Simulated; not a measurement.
# Bands by layer and vacuum level of the (110) face of zinc-blende GaP (18-atom slab)

Aim: the bands that angle-resolved photoemission would see on the (110) face of zinc-blende GaP (18-atom slab), and the vacuum level.

Method: DFT, PBEsol, plane-wave PAW, scalar-relativistic; PAW set soft_1.

## Step 1: The starting structure

The cell holds 18 atoms: 9 P and 9 Ga. Cell: a = 3.854 Å, b = 5.451 Å, c = 29.718 Å, α = 90.0°, β = 90.0°, γ = 90.0°. It derives from GaP. How the cell was made: stoichiometric; both faces alike; atomic planes: 9. Regions: L1, 2 atoms (1 Ga and 1 P); L2, 2 atoms (1 P and 1 Ga); L3, 2 atoms (1 P and 1 Ga); mid, 2 atoms (1 Ga and 1 P); rest, 10 atoms (5 Ga and 5 P). Vacuum lies along c.

## Step 2: Relaxation

The cut or typed positions aren't at rest, and spectra shift with geometry, so the relaxation comes first. 6 atoms are held to stand for the bulk.

Input file input.yaml:

```yaml
crystal:
  lattice:
    - [3.8544390642, 0.0, 0.0]
    - [0.0, 5.451, 0.0]
    - [0.0, 0.0, 29.717756257]
  atoms:
    - { symbol: P, position: [0.5, 0.25, 0.764450588] }
    - { symbol: Ga, position: [0.0, 0.0, 0.750990622] }
    - { symbol: Ga, position: [0.5, 0.5, 0.694552326] }
    - { symbol: P, position: [0.0, 0.75, 0.694552326] }
    - { symbol: Ga, position: [0.0, 0.0, 0.629701551] }
    - { symbol: P, position: [0.5, 0.25, 0.629701551] }
    - { symbol: Ga, position: [0.5, 0.5, 0.564850775] }
    - { symbol: P, position: [0.0, 0.75, 0.564850775] }
    - { symbol: Ga, position: [0.0, 0.0, 0.5] }
    - { symbol: P, position: [0.5, 0.25, 0.5] }
    - { symbol: Ga, position: [0.5, 0.5, 0.435149225] }
    - { symbol: P, position: [0.0, 0.75, 0.435149225] }
    - { symbol: Ga, position: [0.0, 0.0, 0.370298449] }
    - { symbol: P, position: [0.5, 0.25, 0.370298449] }
    - { symbol: Ga, position: [0.5, 0.5, 0.305447674] }
    - { symbol: P, position: [0.0, 0.75, 0.305447674] }
    - { symbol: Ga, position: [0.0, 0.0, 0.249009378] }
    - { symbol: P, position: [0.5, 0.25, 0.235549412] }
kpoints:
  mp_grid: { grid: [6, 4, 1] }
scf:
  occupations: { method: fermi_dirac, width: 0.02 }
  n_extra_bands: 14
hamiltonian:
  xc: pbesol
  pseudopotentials: { kind: paw, paw: { folder: soft_1 }, xc_functional: pbe }
output:
  forces: true
  write_potential: true
  volumetric_format: []
relax:
  f_tol: 0.03
  max_steps: 45
  constraints: [{ sites: [6, 7, 8, 9, 10, 11] }]
```

The run is started by

```
dft run input.yaml --threads 4 --pin off --max-ram 11264MiB --backend cpu --events-out ev --progress --plain --runs-dir out
```

Numbers of over 12 decimals in the logs are rounded to 6 here.

Log:

```text
scf.n_extra_bands = 14 over 81 filled bands (N_el = 162.0): the run solves 95 bands
Engine: dft, aarch64-unknown-linux-gnu
Pseudopotentials: kind: paw
Pseudopotential: P, paw, valence charge 5, recommended cutoff 420 eV (normal), soft_1/P.paw
Pseudopotential: Ga, paw, valence charge 13, recommended cutoff 420 eV (normal), soft_1/Ga.paw
Functional definition: PBEsol
  exchange = pbesol_x
  correlation = pbesol_c
Crystal: 18 atoms, lattice volume = 624.386 Å³
Basis set: ecut = 420 eV, 12205 PW (Γ), exchange–correlation on 54×80×400 points (8 copies of the dense FFT grid, shifted against one another)
Bands: 95, of which v1, the nominal top of the filled ones, is band 81 counted from 1 (80 counted from 0)
Symmetry: 4 space group operations
Space group: Pmm2 (ITA 25), of the structure as read, at distance tolerance 8.5e-5 Å
k-points: 12 of 24 (time reversal used)
Non-local potential: P, projectors of the file, l = 0: 2, l = 1: 2, l = 2: 1
Non-local potential: Ga, projectors of the file, l = 0: 2, l = 1: 2, l = 2: 3, l = 3: 1
PAW form: soft (Blöchl's): semilocal exchange-correlation on the pseudo side does not see the compensation charge
PAW frozen core: P, regenerated for the run's functional, and the local potential with it (the file was generated under x = pbe(κ = 0.804, μ = 0.219515), c = pbe(β = 0.066725))
PAW frozen core: Ga, regenerated for the run's functional, and the local potential with it (the file was generated under x = pbe(κ = 0.804, μ = 0.219515), c = pbe(β = 0.066725))
PAW one-centre angular grid: P, 110 points (default); XC on 64 Gauss nodes
PAW one-centre angular grid: Ga, 590 points (default); XC on 64 Gauss nodes
Initial density: superposition of atomic densities (neutral atoms: chi_scale 0, normalization atom)
Initial wavefunctions: pseudopotential atomic-orbital guess
Functional: x = pbesol(κ = 0.804, μ = 0.123457), c = pbesol(β = 0.046)
SCF iter   1: F=—  HF=-40355.943563 eV  |F-HF|=—  |Δ(HF+E_count)|=         —  Δρ=3.58e-2  dr2=9.83e0  ethr=3.10e-3  ⟨swp⟩=9.5  Hψ=5623  notcnv=0  defer=5
preconditioner: auto → Resta (q_TF=auto, 2.179 Å⁻¹)  ε∞=3.2  [insulator: Δε(μ)=1.684 eV  Ē_g=12.802 eV  σ=0.020 eV  W_gap=1.00  n_scr=116 (ndim 8)  ℏωp=18.9 eV  f_vac=0.376  D(μ)=0.00/eV (n_scr^D=0)  ε∞_Penn≈3.2  vacuum switching on, ρ_ref=1.2e-2 e/Å³]
SCF iter   2: F=—  HF=-40353.478791 eV  |F-HF|=—  |Δ(HF+E_count)|=    2.46e0  Δρ=1.92e-2  dr2=1.74e0  ethr=3.10e-3  ⟨swp⟩=3.8  Hψ=2412  notcnv=0  defer=90
SCF iter   3: F=—  HF=-40353.291077 eV  |F-HF|=—  |Δ(HF+E_count)|=   1.88e-1  Δρ=5.68e-3  dr2=3.88e-1  ethr=1.07e-3  ⟨swp⟩=3.2  Hψ=2169  notcnv=0  defer=90
SCF iter   4: F=—  HF=-40353.202517 eV  |F-HF|=—  |Δ(HF+E_count)|=   8.86e-2  Δρ=2.30e-3  dr2=8.95e-2  ethr=2.39e-4  ⟨swp⟩=3.4  Hψ=2432  notcnv=0  defer=94
SCF iter   5: F=—  HF=-40353.201969 eV  |F-HF|=—  |Δ(HF+E_count)|=   5.49e-4  Δρ=9.88e-4  dr2=2.32e-2  ethr=5.53e-5  ⟨swp⟩=3.9  Hψ=1433  notcnv=0  defer=94
SCF iter   6: F=—  HF=-40353.199925 eV  |F-HF|=—  |Δ(HF+E_count)|=   2.04e-3  Δρ=3.70e-4  dr2=9.57e-4  ethr=1.43e-5  ⟨swp⟩=3.0  Hψ=2110  notcnv=0  defer=94
SCF iter   7: F=—  HF=-40353.200626 eV  |F-HF|=—  |Δ(HF+E_count)|=   7.01e-4  Δρ=1.13e-4  dr2=1.24e-4  ethr=5.91e-7  ⟨swp⟩=2.7  Hψ=2132  notcnv=0  defer=94
SCF iter   8: F=-40353.200681 eV  HF=-40353.200697 eV  |F-HF|=1.56e-5  |Δ(HF+E_count)|=   7.06e-5  Δρ=3.82e-5  dr2=1.62e-5  ethr=1.39e-8  ⟨swp⟩=12.0  Hψ=12154  notcnv=0
SCF 1 converged in 8 iterations: F = -40353.200681 eV  dr2 = 1.62e-5
  greatest PAW one-centre occupation: 0.995 electrons in one spin orbital (limit 2), on the Ga atom at site 1 (counted from 0), in its partial waves of l = 2
relax step   1: F+E_penalty+E_count = -40353.20068115 eV  Δ(F+E_penalty+E_count) = +0.000e0 eV  max|allowed force component| = 2.732e0 eV/Å  Δτ_max = 0.0000 Å  (8 SCF iters, dr2 threshold 2.25e-5 eV, accepted)
Initial density: handed on by an earlier stage of this run
Initial wavefunctions: those handed on with the density
iter 1 solved again at ethr=1.31e-4 eV; its pass at ethr=3.10e-3 eV (dr2=2.13e-1 eV) is discarded
SCF iter   1: F=—  HF=-40354.062787 eV  |F-HF|=—  |Δ(HF+E_count)|=         —  Δρ=7.93e-3  dr2=2.18e-1  ethr=1.31e-4  ⟨swp⟩=1.9  Hψ=4227  notcnv=0  defer=86
preconditioner: auto → Resta (q_TF=auto, 2.179 Å⁻¹)  ε∞=3.0  [insulator: Δε(μ)=1.213 eV  Ē_g=13.325 eV  σ=0.020 eV  W_gap=1.00  n_scr=116 (ndim 8)  ℏωp=18.9 eV  f_vac=0.391  D(μ)=0.00/eV (n_scr^D=0)  ε∞_Penn≈3.0  vacuum switching on, ρ_ref=1.3e-2 e/Å³]
SCF iter   2: F=—  HF=-40354.031550 eV  |F-HF|=—  |Δ(HF+E_count)|=   3.12e-2  Δρ=3.80e-3  dr2=6.49e-2  ethr=1.31e-4  ⟨swp⟩=3.6  Hψ=1487  notcnv=0  defer=86
SCF iter   3: F=—  HF=-40354.029401 eV  |F-HF|=—  |Δ(HF+E_count)|=   2.15e-3  Δρ=1.57e-3  dr2=3.17e-2  ethr=4.01e-5  ⟨swp⟩=3.2  Hψ=1502  notcnv=0  defer=91
SCF iter   4: F=—  HF=-40354.027702 eV  |F-HF|=—  |Δ(HF+E_count)|=   1.70e-3  Δρ=3.30e-4  dr2=1.38e-3  ethr=1.96e-5  ⟨swp⟩=2.3  Hψ=1368  notcnv=0  defer=92
SCF iter   5: F=—  HF=-40354.027970 eV  |F-HF|=—  |Δ(HF+E_count)|=   2.69e-4  Δρ=1.42e-4  dr2=1.82e-4  ethr=8.53e-7  ⟨swp⟩=2.0  Hψ=1792  notcnv=0  defer=92
SCF iter   6: F=-40354.027966 eV  HF=-40354.027971 eV  |F-HF|=4.47e-6  |Δ(HF+E_count)|=   7.11e-7  Δρ=5.00e-5  dr2=1.85e-5  ethr=6.17e-8  ⟨swp⟩=11.7  Hψ=11800  notcnv=0
SCF 2 converged in 6 iterations: F = -40354.027966 eV  dr2 = 1.85e-5
  greatest PAW one-centre occupation: 0.995 electrons in one spin orbital (limit 2), on the Ga atom at site 16 (counted from 0), in its partial waves of l = 2
relax step   2: F+E_penalty+E_count = -40354.02796649 eV  Δ(F+E_penalty+E_count) = -8.273e-1 eV  max|allowed force component| = 9.258e-1 eV/Å  Δτ_max = 0.1937 Å  (6 SCF iters, dr2 threshold 1.00e-4 eV, accepted)
SCF iter   1: F=—  HF=-40354.209498 eV  |F-HF|=—  |Δ(HF+E_count)|=         —  Δρ=6.91e-3  dr2=1.74e-1  ethr=1.08e-3  ⟨swp⟩=5.2  Hψ=3181  notcnv=0  defer=62
preconditioner: auto → Resta (q_TF=auto, 2.179 Å⁻¹)  ε∞=3.0  [insulator: Δε(μ)=1.030 eV  Ē_g=13.339 eV  σ=0.020 eV  W_gap=1.00  n_scr=116 (ndim 8)  ℏωp=18.9 eV  f_vac=0.396  D(μ)=0.00/eV (n_scr^D=0)  ε∞_Penn≈3.0  vacuum switching on, ρ_ref=1.3e-2 e/Å³]
SCF iter   2: F=—  HF=-40354.181051 eV  |F-HF|=—  |Δ(HF+E_count)|=   2.84e-2  Δρ=3.20e-3  dr2=4.07e-2  ethr=1.07e-4  ⟨swp⟩=3.3  Hψ=2478  notcnv=0  defer=81
SCF iter   3: F=—  HF=-40354.180363 eV  |F-HF|=—  |Δ(HF+E_count)|=   6.88e-4  Δρ=1.34e-3  dr2=1.55e-2  ethr=2.51e-5  ⟨swp⟩=3.2  Hψ=1437  notcnv=0  defer=81
SCF iter   4: F=—  HF=-40354.180845 eV  |F-HF|=—  |Δ(HF+E_count)|=   4.83e-4  Δρ=3.35e-4  dr2=1.98e-3  ethr=9.54e-6  ⟨swp⟩=2.2  Hψ=1373  notcnv=0  defer=81
SCF iter   5: F=—  HF=-40354.181117 eV  |F-HF|=—  |Δ(HF+E_count)|=   2.72e-4  Δρ=1.44e-4  dr2=3.80e-4  ethr=1.22e-6  ⟨swp⟩=2.0  Hψ=1994  notcnv=0  defer=81
SCF iter   6: F=-40354.181093 eV  HF=-40354.181086 eV  |F-HF|=6.35e-6  |Δ(HF+E_count)|=   3.08e-5  Δρ=4.64e-5  dr2=1.21e-5  ethr=3.31e-8  ⟨swp⟩=11.8  Hψ=11762  notcnv=0
SCF 3 converged in 6 iterations: F = -40354.181093 eV  dr2 = 1.21e-5
  Residual-converged pass: ⟨swp⟩=1.0  Hψ=1188  notcnv=0  max |occ|·‖R‖ = 7.1e-9 eV (tolerance 1.0e-8 eV)  dr2=1.21e-5  dr2_onsite=2.94e-6  max |Δocc| = 3.4e-22
relax step   3: F+E_penalty+E_count = -40354.18109259 eV  Δ(F+E_penalty+E_count) = -1.531e-1 eV  max|allowed force component| = 1.287e-1 eV/Å  Δτ_max = 0.1934 Å  (6 SCF iters, dr2 threshold 5.36e-5 eV, accepted)
SCF iter   1: F=—  HF=-40354.194327 eV  |F-HF|=—  |Δ(HF+E_count)|=         —  Δρ=3.30e-3  dr2=2.73e-2  ethr=2.58e-4  ⟨swp⟩=4.8  Hψ=2380  notcnv=0  defer=87
preconditioner: auto → Resta (q_TF=auto, 2.179 Å⁻¹)  ε∞=3.0  [insulator: Δε(μ)=0.981 eV  Ē_g=13.320 eV  σ=0.020 eV  W_gap=1.00  n_scr=116 (ndim 8)  ℏωp=18.9 eV  f_vac=0.395  D(μ)=0.00/eV (n_scr^D=0)  ε∞_Penn≈3.0  vacuum switching on, ρ_ref=1.3e-2 e/Å³]
SCF iter   2: F=—  HF=-40354.190496 eV  |F-HF|=—  |Δ(HF+E_count)|=   3.83e-3  Δρ=1.66e-3  dr2=7.14e-3  ethr=1.69e-5  ⟨swp⟩=2.2  Hψ=1655  notcnv=0  defer=87
SCF iter   3: F=—  HF=-40354.190326 eV  |F-HF|=—  |Δ(HF+E_count)|=   1.71e-4  Δρ=2.48e-4  dr2=5.04e-3  ethr=4.41e-6  ⟨swp⟩=2.6  Hψ=1654  notcnv=0  defer=87
SCF iter   4: F=—  HF=-40354.189828 eV  |F-HF|=—  |Δ(HF+E_count)|=   4.98e-4  Δρ=1.09e-4  dr2=1.54e-4  ethr=3.11e-6  ⟨swp⟩=2.5  Hψ=1314  notcnv=0  defer=87
SCF iter   5: F=—  HF=-40354.189538 eV  |F-HF|=—  |Δ(HF+E_count)|=   2.90e-4  Δρ=2.79e-5  dr2=6.18e-6  ethr=9.50e-8  ⟨swp⟩=2.0  Hψ=1565  notcnv=0  defer=87
SCF iter   6: F=-40354.189537 eV  HF=-40354.189538 eV  |F-HF|=4.13e-7  |Δ(HF+E_count)|=   2.40e-7  Δρ=1.06e-5  dr2=8.59e-7  ethr=6.39e-10  ⟨swp⟩=12.1  Hψ=11936  notcnv=0
SCF 4 converged in 6 iterations: F = -40354.189537 eV  dr2 = 8.59e-7
relax step   4: F+E_penalty+E_count = -40354.18953717 eV  Δ(F+E_penalty+E_count) = -8.445e-3 eV  max|allowed force component| = 4.721e-2 eV/Å  Δτ_max = 0.0522 Å  (6 SCF iters, dr2 threshold 1.04e-6 eV, accepted)
SCF iter   1: F=—  HF=-40354.190571 eV  |F-HF|=—  |Δ(HF+E_count)|=         —  Δρ=6.82e-4  dr2=1.30e-3  ethr=5.94e-6  ⟨swp⟩=4.1  Hψ=2659  notcnv=0  defer=82
preconditioner: auto → Resta (q_TF=auto, 2.179 Å⁻¹)  ε∞=3.0  [insulator: Δε(μ)=0.975 eV  Ē_g=13.316 eV  σ=0.020 eV  W_gap=1.00  n_scr=116 (ndim 8)  ℏωp=18.9 eV  f_vac=0.395  D(μ)=0.00/eV (n_scr^D=0)  ε∞_Penn≈3.0  vacuum switching on, ρ_ref=1.3e-2 e/Å³]
SCF iter   2: F=—  HF=-40354.190398 eV  |F-HF|=—  |Δ(HF+E_count)|=   1.74e-4  Δρ=3.31e-4  dr2=3.56e-4  ethr=8.01e-7  ⟨swp⟩=2.1  Hψ=1486  notcnv=0  defer=78
SCF iter   3: F=—  HF=-40354.190383 eV  |F-HF|=—  |Δ(HF+E_count)|=   1.45e-5  Δρ=1.35e-4  dr2=1.53e-4  ethr=2.20e-7  ⟨swp⟩=2.0  Hψ=1300  notcnv=0  defer=78
SCF iter   4: F=—  HF=-40354.190374 eV  |F-HF|=—  |Δ(HF+E_count)|=   8.69e-6  Δρ=2.13e-5  dr2=6.11e-6  ethr=9.44e-8  ⟨swp⟩=2.0  Hψ=1269  notcnv=0  defer=78
SCF iter   5: F=—  HF=-40354.190097 eV  |F-HF|=—  |Δ(HF+E_count)|=   2.78e-4  Δρ=7.86e-6  dr2=1.39e-6  ethr=3.77e-9  ⟨swp⟩=2.2  Hψ=1779  notcnv=0  defer=78
SCF iter   6: F=-40354.190097 eV  HF=-40354.190097 eV  |F-HF|=2.19e-9  |Δ(HF+E_count)|=   1.66e-7  Δρ=1.97e-6  dr2=3.61e-8  ethr=6.17e-11  ⟨swp⟩=9.2  Hψ=9724  notcnv=0
SCF 5 converged in 6 iterations: F = -40354.190097 eV  dr2 = 3.61e-8
relax step   5: F+E_penalty+E_count = -40354.19009664 eV  Δ(F+E_penalty+E_count) = -5.595e-4 eV  max|allowed force component| = 1.716e-2 eV/Å  Δτ_max = 0.0119 Å  (6 SCF iters, accepted)
NSCF: frozen V_eff on 12 k-points
the band table was solved once a step of the walk had ended and its energy, with any forces and stress, was formed, with the checks that follow a solve (5895 applications of the Hamiltonian). They found nothing against the state; the energy, forces and stress were not computed again (output.eigenvalues in the input reference)
WARN: The output density's exchange-correlation potential varies sharply where the density is thin. Do not read a vacuum level from v_tot or v_xc, or from such a field of the output density. On a cell that repeats whose density bears no net charge and no dipole along the vacuum's axis use v_es (v_loc + v_h of the components); under efield.dipole_correction with no amplitude use v_es + v_field, which holds any externa [...]
SCF converged after 6 iterations
Free energy (F): -40354.190097 eV
Harris-Foulkes:  -40354.190097 eV  (|F-HF|=2.19e-9)
Internal energy: -40354.190097 eV  (E = F + TS)
E sigma→0 (E₀):  -40354.190097 eV
Fermi energy:    2.330539 eV
--- Per-component energies (eV) ---
  E_band       = -1364.971340
  E_kinetic    = 1620.294385
  E_local      = -117732.658204  (includes V_loc(G=0)·N_el)
  E_nonlocal   = -535.986729
  E_hartree    = 60032.087813
  E_xc         = -1212.745412
  E_vxc        = -1050.980287  (∫ρ·V_xc dr)
  E_paw        = -22455.822892  (= ΣΔE_a)
  E_vpaw       = -3729.827271  (= ΣTr[D̂ρ^β])
  E_aug_tail   = -0.001867  (compensation charges beyond the density's cutoff)
  E_ewald      = 39922.461132
  E_core_change = 8.181677  (= ΣΔE_core)
  E_smearing   = -0.000000  (= −TS)
  E_closure    = 0.000000  (closes the sum)
  Σ components = -40354.190097   (vs F -40354.190097, Δ=0.00e0)
--- Forces (eV/Å), atoms counted from 1 ---
  atom   1  P      0.00000000     0.00319048     0.00100950
  atom   2  Ga     0.00000000    -0.00334505    -0.00512901
  atom   3  Ga     0.00000000    -0.00232530    -0.01470013
  atom   4  P      0.00000000     0.00332491     0.01027465
  atom   5  Ga     0.00000000    -0.00369432    -0.00217895
  atom   6  P      0.00000000    -0.00503481     0.01715815
  atom   7  Ga     0.00000000     0.00661293     0.02981356
  atom   8  P     -0.00000000    -0.00326894    -0.10696303
  atom   9  Ga     0.00000000    -0.00922828     0.00000000
  atom  10  P      0.00000000     0.01827147     0.00000000
  atom  11  Ga     0.00000000     0.00661293    -0.02981356
  atom  12  P     -0.00000000    -0.00326894     0.10696303
  atom  13  Ga     0.00000000    -0.00369432     0.00217895
  atom  14  P      0.00000000    -0.00503481    -0.01715815
  atom  15  Ga     0.00000000    -0.00232530     0.01470013
  atom  16  P      0.00000000     0.00332491    -0.01027465
  atom  17  Ga     0.00000000    -0.00334505     0.00512901
  atom  18  P      0.00000000     0.00319048    -0.00100950
  max |Σ_I F_I| component: 3.70e-5 eV/Å
--- Band table (eV; the first three rows and the last of 12) ---
  k-point 0: bands = [... 77 lower, 1.5948, 1.6899, 1.7448, 1.8459, 3.4439, 3.5871, 3.6084, 3.9263, ... 10 higher]
  k-point 1: bands = [... 77 lower, 1.2397, 1.2515, 1.4086, 1.4383, 3.4631, 3.6657, 3.9176, 4.0308, ... 10 higher]
  k-point 2: bands = [... 77 lower, 0.7871, 0.8246, 1.0759, 1.0794, 3.3631, 3.4504, 3.6287, 4.0501, ... 10 higher]
  k-point 11: bands = [... 77 lower, 0.5605, 0.6505, 1.0421, 1.1801, 3.2558, 3.7005, 3.9679, 4.7253, ... 10 higher]
--- Relaxed structure (5 steps of the walk, 5 accepted, 0 SCFs on fresh bases) ---
  F+E_penalty+E_count = -40354.19009664 eV   max|allowed force component| = 1.716e-2 eV/Å
  atoms:
    - { symbol: P, position: [0.5, 0.278132, 0.765536] }
    - { symbol: Ga, position: [0, 0.071330, 0.744271] }
    - { symbol: Ga, position: [0.5, 0.497751, 0.696681] }
    - { symbol: P, position: [0, 0.747291, 0.693593] }
    - { symbol: Ga, position: [0.0, 0.00275578, 0.628859] }
    - { symbol: P, position: [0.5, 0.253638, 0.630070] }
    - { symbol: Ga, position: [0.5, 0.500000, 0.564851] }
    - { symbol: P, position: [0.0, 0.750000, 0.564851] }
    - { symbol: Ga, position: [0.0, 0.0, 0.500000] }
    - { symbol: P, position: [0.5, 0.250000, 0.500000] }
    - { symbol: Ga, position: [0.5, 0.500000, 0.435149] }
    - { symbol: P, position: [0.0, 0.750000, 0.435149] }
    - { symbol: Ga, position: [0.0, 0.00275578, 0.371141] }
    - { symbol: P, position: [0.5, 0.253638, 0.369930] }
    - { symbol: Ga, position: [0.5, 0.497751, 0.303319] }
    - { symbol: P, position: [0, 0.747291, 0.306407] }
    - { symbol: Ga, position: [0, 0.071330, 0.255729] }
    - { symbol: P, position: [0.5, 0.278132, 0.234464] }
```

Elapsed: 83 s, on 4 threads of Arm Neoverse V2, shared host; peak memory 1.6 GiB; 5.4 min of CPU time.

The steps of the relaxation:

```
step  energy less that of the first step (eV)  largest force component (eV/Å)
   1                                   0.0000                          2.7318
   2                                  -0.8273                          0.9258
   3                                  -0.9804                          0.1287
   4                                  -0.9889                          0.0472
   5                                  -0.9894                          0.0172
```

Forces are held to the 4 operations that the run works with; a distortion that breaks them can't arise in this run.

The atoms that moved most (Å):

| atom | dx | dy | dz | length |
| --- | --- | --- | --- | --- |
| Ga2 | 0.000 | 0.389 | -0.200 | 0.437 |
| Ga17 | 0.000 | 0.389 | 0.200 | 0.437 |
| P18 | 0.000 | 0.153 | -0.032 | 0.157 |
| P1 | 0.000 | 0.153 | 0.032 | 0.157 |
| Ga15 | 0.000 | -0.012 | -0.063 | 0.064 |
| Ga3 | 0.000 | -0.012 | 0.063 | 0.064 |
| P4 | 0.000 | -0.015 | -0.028 | 0.032 |
| P16 | 0.000 | -0.015 | 0.028 | 0.032 |

A gap read on the k-mesh alone can miss the band edges.

This step gave:

```yaml
free_energy: -40354.1901 eV
fermi_energy: 2.331 eV
symmetry_operations: 4
gap_on_the_k_mesh: 0.9698 eV
ionisation_potential_upper_face: 5.309 eV
upper_vacuum_level_less_the_lowest_empty_level_kohn_sham_affinity: 4.339 eV
ionisation_potential_lower_face: 5.309 eV
```

The relaxation ends 55 meV an atom lower, with a largest force component of 0.017 eV/Å on the free atoms.

[end of part 1 of 3]

[Logs are printed without paths, hosts, clocks, repeated set-up lines and the standing remarks that a program may print on its own settings, such as how far it seeks lower states.]

[Hosts, paths, dates, database ids (printed as entryN), source tags and the programs' standing remarks are cut or masked in the printed files.]

[Maps of the electrostatic potential energy from the program leave out the sawtooth potential of an applied field or a dipole correction, so their vacuum need not be flat; work functions include it.]
